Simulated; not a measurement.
# Structural relaxation of random alloy of the zinc-blende GaP-GaAs line, x = 0.75 (64 atoms)

Aim: bring random alloy of the zinc-blende GaP-GaAs line, x = 0.75 (64 atoms) to a nearby minimum of the energy and see what moves.

Main program and level: unnamed code; Kohn-Sham DFT, PBE, PAW (set soft_2), plane waves.

This is a report of a sequence of runs, with most program output left out.

## Step 1: The starting structure

The cell holds 64 atoms: 32 Ga, 24 As and 8 P. Its edges and angles: a = 11.380 Å, b = 11.380 Å, c = 11.380 Å, α = 90.0°, β = 90.0°, γ = 90.0°. It derives from GaP (zinc-blende GaP-GaAs) and GaAs, repeated 2×2×2. Zinc-blende GaP-GaAs: 64 atoms, 24 of 32 P sites given to As at random, cell and internal coordinates interpolated linearly between the end members (Vegard's rule); not relaxed, displaced by a Gaussian of 0.02 Å. Lattice constants are starting values near those of PBE.

What the set-up can't give: The host structure and its lattice constant were typed by rule, without a check against the phase diagram. Only the Γ point is sampled in the main run, in a cell whose shortest periodic width is 11 Å.

## Step 2: Single point at the start

The forces at the start show how far the geometry lies from a minimum of this functional.

input.yaml

```yaml
crystal:
  lattice:
    - [11.38, 0.0, 0.0]
    - [0.0, 11.38, 0.0]
    - [0.0, 0.0, 11.38]
  atoms:
    - { symbol: Ga, position: [0.99927, 0.9999, 0.99625] }
    - { symbol: As, position: [0.12788, 0.12185, 0.12352] }
    - { symbol: Ga, position: [0.00088, 0.24781, 0.24814] }
    - { symbol: As, position: [0.1234, 0.37597, 0.37903] }
    - { symbol: Ga, position: [0.25007, 0.99804, 0.25095] }
    - { symbol: As, position: [0.37395, 0.12497, 0.37707] }
    - { symbol: Ga, position: [0.24869, 0.25002, 0.99846] }
    - { symbol: As, position: [0.37473, 0.37545, 0.12326] }
[... 52 atom lines left out ...]
    - { symbol: Ga, position: [0.75235, 0.50053, 0.7492] }
    - { symbol: As, position: [0.8759, 0.62646, 0.87611] }
    - { symbol: Ga, position: [0.74745, 0.74941, 0.50063] }
    - { symbol: As, position: [0.87609, 0.87669, 0.62633] }
kpoints:
  mp_grid: { grid: [1, 1, 1] }
hamiltonian:
  xc: pbe
scf:
  occupations: { method: fermi_dirac, width: 0.025 }
output:
  forces: true
```

Run with:

```bash
$ dft run input.yaml --threads 4 --pin off --max-ram 8192MiB --backend cpu --events-out ev --progress --plain --runs-dir out
```

It took 44 s on 4 threads of Intel Xeon at 2.50GHz (Skylake/Cascade Lake), shared host; peak memory 2.1 GiB.

Read from the output:

```
free energy            : -243666.0495 eV
free energy per atom   : -3807.2820 eV/atom
SCF cycles             : 9
r.m.s. force component : 0.3031 eV/Å
longest force          : 1.082 eV/Å
Fermi energy           : 7.635 eV
```

The r.m.s. force component of 0.30 eV/Å sets the starting point.

Length of the force by element:

```tsv
element	coordination	atoms	mean length of the force (eV/Å)	spread	least	most
As	all	24	0.411	0.202	0.0823	0.810
Ga	all	32	0.537	0.249	0.164	1.08
P	all	8	0.409	0.0948	0.206	0.516
```

## Step 3: Cell and atoms relaxed

Cell and atoms are freed together, to release stress as well as forces.

Edit input.yaml of step 2 so:

```diff
@@ -15 +15,5 @@
   forces: true
+relax:
+  f_tol: 0.04
+  max_steps: 150
+  cell: {}
```

Elapsed: 3 min, on 4 threads; peak memory 2.2 GiB; 9.6 min of CPU time.

Step by step:

```tsv
step	energy less that of the first step (eV)	largest force component (eV/Å)	pressure (GPa)	volume (Å³)
1	0.0000	0.9570	0.09	1473.76
2	-0.7844	0.2691	-0.02	1472.50
3	-0.8246	0.0147	-0.01	1472.16
4	-0.8255	0.0018	0.00	1472.06
5*	-0.8255	0.0018	0.00	1472.06
```

Relaxation steps marked * repeat the geometry before them on a plane-wave basis chosen anew for their cell, so energy and pressure can jump there.

```tsv
cell as run	before	after	change
a (Å)	11.380	11.376	-0.0 %
b (Å)	11.380	11.375	-0.0 %
c (Å)	11.380	11.375	-0.0 %
volume (Å³/atom)	23.03	23.00	-0.1 %
```

The atoms that moved most (Å, as changes of fractional coordinates times the final cell):

```tsv
atom	dx	dy	dz	length
Ga49	-0.060	-0.021	-0.128	0.143
Ga29	0.008	0.101	-0.038	0.108
Ga47	-0.004	-0.008	0.107	0.108
Ga19	0.003	-0.034	0.100	0.106
Ga41	0.024	-0.017	0.094	0.099
Ga57	-0.085	-0.013	-0.023	0.089
Ga25	-0.027	0.034	0.073	0.085
Ga61	-0.032	-0.077	0.008	0.084
```

The relaxation changed the energy by -12.9 meV/atom, and atoms moved by 0.058 Å r.m.s., 0.14 Å at most.

## Step 4: Local order after relaxation

Bonds before and after, by the cutoffs listed below:

```tsv
pair	bonds before	bonds after	mean before (Å)	mean after (Å)	spread before (Å)	spread after (Å)
Ga-As	96	96	2.465	2.479	0.028	0.009
Ga-P	32	32	2.462	2.415	0.029	0.010
```

Density 4.82 g/cm³, 23.00 Å³ an atom.

g(r), total and by pair (bins of 0.2 Å):

```tsv
r (Å)	total	Ga-Ga	Ga-As	Ga-P	As-As	As-P	P-P
2.30	0.10	0.00	0.00	0.81	0.00	0.00	0.00
2.50	5.94	0.00	11.97	11.65	0.00	0.00	0.00
2.70	0.00	0.00	0.00	0.00	0.00	0.00	0.00
2.90	0.00	0.00	0.00	0.00	0.00	0.00	0.00
3.10	0.00	0.00	0.00	0.00	0.00	0.00	0.00
3.30	0.00	0.00	0.00	0.00	0.00	0.00	0.00
3.50	0.00	0.00	0.00	0.00	0.00	0.00	0.00
3.70	0.00	0.00	0.00	0.00	0.00	0.00	0.00
3.90	1.66	3.16	0.00	0.00	1.80	4.83	10.45
4.10	5.13	10.38	0.00	0.00	11.95	8.10	5.65
4.30	0.00	0.00	0.00	0.00	0.00	0.00	0.00
4.50	0.00	0.00	0.00	0.00	0.00	0.00	0.00
4.70	4.80	0.00	9.54	9.80	0.00	0.00	0.00
4.90	0.14	0.00	0.33	0.10	0.00	0.00	0.00
5.10	0.00	0.00	0.00	0.00	0.00	0.00	0.00
5.30	0.00	0.00	0.00	0.00	0.00	0.00	0.00
5.50	0.06	0.26	0.00	0.00	0.00	0.00	0.00
5.70	1.61	3.08	0.00	0.00	3.02	4.54	0.00
5.90	0.02	0.07	0.00	0.00	0.00	0.00	0.00
6.10	1.37	0.00	2.52	3.44	0.00	0.00	0.00
6.30	1.49	0.00	3.20	2.30	0.00	0.00	0.00
6.50	0.00	0.00	0.00	0.00	0.00	0.00	0.00
6.70	0.00	0.00	0.00	0.00	0.00	0.00	0.00
6.90	3.70	6.70	0.00	0.00	7.93	8.55	6.80
7.10	0.83	2.36	0.00	0.00	0.95	0.99	0.74
7.30	1.69	0.00	3.55	2.90	0.00	0.00	0.00
7.50	0.99	0.00	1.82	2.44	0.00	0.00	0.00
7.70	0.00	0.00	0.00	0.00	0.00	0.00	0.00
```

Bonds by pair of elements; cutoffs follow the first minimum of g(r), held within bounds set by covalent radii, and pairs that aren't listed don't count as bonded:

```tsv
pair A-B	cutoff (Å)	bonds	mean length (Å)	spread (Å)	shortest (Å)	B about A	A about B
Ga-As	2.88	96	2.48	0.009	2.46	3	4
Ga-P	2.83	32	2.42	0.01	2.40	1	4
```

How many atoms have how many bonded neighbours:

```tsv
element	mean	4
As	4	24
Ga	4	32
P	4	8
```

Bond angles, per cent of each kind in bins of 5°:

```tsv
angle (°)	Ga-As-Ga	As-Ga-As	As-Ga-P	Ga-P-Ga	P-Ga-P
105–110	71.5	85.5	60.3	72.9	0.0
110–115	28.5	14.5	39.7	27.1	100.0
```

Bond angles (no mean is given where the spread exceeds 20°):

```tsv
angle	count	mean (°)	spread (°)
Ga-As-Ga	144	110	0.9
As-Ga-As	110	109	1
As-Ga-P	68	110	1
Ga-P-Ga	48	110	1
P-Ga-P	14	111	0.8
```

Rings of the network by King's shortest-path rule, up to 12 atoms, one path for each pair of neighbours; H, halogens, alkali and alkaline-earth atoms are left out, and the last column divides by all other atoms, bonded or not:

```tsv
ring size (atoms)	rings	per network atom
6	127	1.98
```

First main peaks of g(r), for some of the pairs, lie near 4.02 Å (Ga-Ga), 2.48 Å (Ga-As), 2.42 Å (Ga-P), 4.03 Å (As-As), 4.01 Å (As-P) and 3.99 Å (P-P). With the cutoffs above, all As atoms have 4, all Ga atoms have 4 and all P atoms have 4 bonded neighbours. The Ga-As-Ga angle averages 110° with a spread of 0.9°. All rings counted have 6 atoms.

## Step 5: Single point at the relaxed geometry

The electronic structure is read at the final geometry, in a run of its own.

input.yaml

```yaml
crystal:
  lattice:
    - [11.37643, -0.00057, -7.0e-05]
    - [-0.00057, 11.37515, 8.0e-05]
    - [-7.0e-05, 8.0e-05, 11.37525]
  atoms:
    - { symbol: Ga, position: [2.0e-05, 0.99924, 0.99903] }
    - { symbol: As, position: [0.12518, 0.12368, 0.1263] }
    - { symbol: Ga, position: [0.99898, 0.25019, 0.25093] }
    - { symbol: As, position: [0.12305, 0.37683, 0.37753] }
    [... 54 atom lines left out ...]
    - { symbol: Ga, position: [0.49379, 0.74946, 0.74918] }
    - { symbol: As, position: [0.62314, 0.87457, 0.87297] }
    - { symbol: Ga, position: [0.74956, 0.49373, 0.74989] }
    - { symbol: As, position: [0.87499, 0.6229, 0.87288] }
    - { symbol: Ga, position: [0.75304, 0.74609, 0.49813] }
    - { symbol: As, position: [0.87589, 0.87376, 0.6236] }
kpoints:
  mp_grid: { grid: [1, 1, 1] }
hamiltonian:
  xc: pbe
scf:
  occupations: { method: fermi_dirac, width: 0.025 }
output:
  forces: true
  stress: true
  populations: true
  dos:
    method: { smearing: { sigma: 0.08 } }
    de: 0.05
    projected: { site_lists: { As: [As], Ga: [Ga], P: [P] } }
  eigenvalues: true
  write_density: true
  write_potential: true
  volumetric_format: npy
```

Run time: 56 s. Hardware: 4 threads; peak memory 2.2 GiB.

Read from the output:

```
free energy                                      : -243666.8750 eV
free energy per atom                             : -3807.2949 eV/atom
SCF cycles                                       : 9
pressure                                         : -0.00234 GPa
r.m.s. force component                           : 0.00067 eV/Å
longest force                                    : 0.00225 eV/Å
Fermi energy                                     : 7.657 eV
gap (highest filled to lowest empty level) : 0.4408 eV
spilling of the projection                       : 0.001607
```

Löwdin charges by element (they lack the spilled electrons, 0.020 e an atom on average):

```tsv
element	coordination	atoms	mean charge (e)	spread	least	most
As	all	24	-0.0452	0.001	-0.0479	-0.0433
Ga	all	32	0.0828	0.0045	0.0733	0.0923
P	all	8	-0.0317	0.0015	-0.0341	-0.0297
```

Density of states as counts of states in windows of 1 eV (from the Fermi level), total and the larger projections:

```tsv
from (eV)	to (eV)	total	As p	Ga p	Ga s	P p	As s	Ga d
-18	-16	0.0	0.0	0.0	0.0	0.0	0.0	0.0
-16	-15	97.5	0.2	0.2	0.0	0.1	0.9	95.7
-15	-14	222.5	0.5	0.1	0.0	0.1	0.3	221.3
-14	-13	0.0	0.0	0.0	0.0	0.0	0.0	0.0
-13	-12	2.0	0.0	0.0	0.8	0.0	1.0	0.0
-12	-11	28.9	0.8	5.9	5.1	0.2	14.4	0.7
-11	-10	31.5	0.3	7.3	2.5	0.1	13.9	1.0
-10	-9	1.6	0.0	0.4	0.0	0.0	0.4	0.1
-9	-8	0.0	0.0	0.0	0.0	0.0	0.0	0.0
-8	-7	0.2	0.1	0.0	0.1	0.0	0.0	0.0
-7	-6	25.8	8.0	1.5	12.7	3.1	0.2	0.0
-6	-5	24.0	7.2	2.2	9.0	2.6	2.0	0.1
-5	-4	12.0	3.4	0.4	4.0	1.7	1.7	0.1
-4	-3	48.0	20.7	17.7	1.2	7.5	0.3	0.2
-3	-2	13.8	6.3	4.6	0.0	2.8	0.0	0.0
-2	-1	62.2	34.5	17.0	0.0	10.1	0.0	0.4
-1	0	6.0	4.2	0.7	0.0	1.0	0.0	0.1
0	1	10.0	0.6	1.9	4.1	0.3	2.0	0.0
1	2	24.0	4.0	9.0	5.2	1.4	1.4	0.1
2	3	31.1	6.0	10.2	6.3	2.1	2.8	0.0
3	4	12.0	1.7	6.5	1.0	0.7	0.6	0.0
4	5	40.1	10.0	15.5	4.2	3.6	0.2	0.1
```

The stored curve holds about 576 of the 816 electrons; the rest, give or take the few that broadening carries across the Fermi level, lie in deeper levels below its range.

The levels nearest the highest filled one (over half full), pooled over k-points and spins:

```tsv
level less the highest filled one (eV)	occupation
-1.03	2
-0.988	2
-0.986	2
-0.0214	2
-0.0093	2
0	2
0.441	0
0.963	0
0.975	0
0.978	0
0.985	0
1.52	0
```

Electrostatic potential energy in the ac plane at fractional y = 0.123, with atoms of As and P within 0.2 Å of it. With pseudopotentials it is smooth inside the atoms' cores, unlike the true potential.

Ten even steps from '0' (-11 eV) to '9' (13 eV), each cell a mean:
```
88888888877556778888888887755678
88888888862231378888888886223147
88889888742897158888888873299616
88899888841785168888888874178416
88888888874212578888888886311257
88888888887777888888888877777788
87755678888888888776567788888888
86223137888888888620004788888888
73299616888888887500001688888888
74178416888888888500002788888888
87411257888888888752236788888888
88777788888888888887778888888888
88888888876545778888888887654578
88888888851231378888888885123137
88888888732997168888988873299716
88888888741684168888888874168416
88888888874212678888888887421257
88888888888777888888888888777788
87654678888888888775567788888888
85223137888888888622313788888888
73299616888998887429961688899888
74168416888888887417841688899888
87421257888888888742125788888888
88777788888888888877778888888888
```
Columns run along a (11.4 Å; values clipped at the 3rd and 97th percentile), rows up along c (11.4 Å). Atoms in or near the plane, at fractional coordinates: As at (0.13, 0.13), As at (0.38, 0.38), As at (0.12, 0.62), As at (0.38, 0.87), As at (0.63, 0.12), As at (0.88, 0.38), P at (0.63, 0.63), As at (0.87, 0.87).

Valence density in the ac plane at fractional y = 0.123, with atoms of As and P within 0.2 Å of it. It is the smooth field of the valence electrons, not physical close to the nuclei.

Ten steps, logarithmic in the rise over the least value, from '_' (0 e/Å³) to '@' (24 e/Å³), each cell a mean:
```
__________________......::......__________________......::......
__________________..--++++==::..________________....--++++==::..
________________..::++%%@@##--..________________..::++@@@@##--..
________________..::==%%@@##--..________________..::==%%%%**--..
__________________..::--==--::..________________....::--==--....
____________________..........____________________............__
__......::......__________________..............________________
....--++++==::..__________________..::::::::::..________________
..::++%%@@##--..________________..::::....::::..________________
..::==%%%%**--..________________..::::::..::::..________________
__..::--==--::..__________________..::::::::....________________
____..........______________________........____________________
__________________....::::......__________________....::::......
________________....--++**==::..________________....--++**==::..
________________..::++@@@@##--..________________..::++@@@@##--..
________________..::==##%%**--..________________..::==##%%**--..
__________________..::----::....__________________..::----::....
____________________..........______________________..........__
__......::....____________________......::......________________
....--++**==::..________________....--++**==::..________________
..::++%%@@##--..________________..::++@@@@##--..________________
..::==##%%**--..________________..::==%%%%**--..________________
__..::----::....________________....::------....________________
____..........____________________............__________________
```
Columns run along a (11.4 Å), rows up along c (11.4 Å). Atoms in or near the plane, at fractional coordinates: As at (0.13, 0.13), As at (0.38, 0.38), As at (0.12, 0.62), As at (0.38, 0.87), As at (0.63, 0.12), As at (0.88, 0.38), P at (0.63, 0.63), As at (0.87, 0.87).

Mean Löwdin charges: As -0.05, Ga +0.08, P -0.03 e. Charges this small depend on the projection, at times even in sign. The largest share in the top eV of filled states is As p (70 % of the projected weight), and in the lowest eV of empty states Ga s (41 % of the projected weight).

Local excerpt of 10 atoms (numbers count through the whole input) about P42, one of the 8 P atoms; x, y, z are measured from there.

```tsv
atom	x	y	z	distance (Å)	bonds	Löwdin charge (e)
P42	0.00	0.00	0.00	0.00	4	-0.03
Ga45	1.39	-1.41	1.36	2.40	4	0.08
Ga43	-1.35	1.42	1.41	2.41	4	0.08
Ga47	1.43	1.41	-1.36	2.42	4	0.09
Ga41	-1.42	-1.44	-1.35	2.43	4	0.09
As14	-2.82	-0.01	2.81	3.98	4	-0.04
As46	2.82	0.01	2.81	3.98	4	-0.05
P44	0.00	2.84	2.80	3.99	4	-0.03
As60	-0.02	-2.86	2.81	4.00	4	-0.05
As36	0.02	2.83	-2.83	4.01	4	-0.05
```

The column of bonds counts only the pairs Ga-As within 2.88 Å, Ga-P within 2.83 Å; other neighbours, such as metal atoms beside each other in a compound, aren't counted, and periodic images can show an atom twice.

## Step 6: K-mesh 2×2×2

A denser mesh tests the sampling of the Brillouin zone.

Edit input.yaml of step 5 so:

```diff
@@ -8,3 +8,3 @@
 kpoints:
-  mp_grid: { grid: [1, 1, 1] }
+  mp_grid: { grid: [2, 2, 2] }
 hamiltonian:
@@ -22,4 +22 @@
   eigenvalues: true
-  write_density: true
-  write_potential: true
-  volumetric_format: npy
```

The job ended after 8.4 min (4 threads; peak memory 6.4 GiB; 27 min of CPU time).

The program notes that it cut back its work space to fit the memory limit.

Geometry and reference: those of the single point at the relaxed geometry.

Forces differ from those of the single point at the relaxed geometry by 10 meV/Å r.m.s.; the energy by -89 meV/atom, the pressure by -0.17 GPa and the gap by +0.015 eV. It took 8.4 min and 8 cycles; the reference's time can't be set against it, since the two runs asked for unlike analyses.

[end of part 1 of 2]

[Logs are printed without paths, hosts, clocks, repeated set-up lines and the standing remarks that a program may print on its own settings, such as how far it seeks lower states.]

[Hosts, paths, dates, database ids (printed as entryN), source tags and the programs' standing remarks are cut or masked in the printed files.]
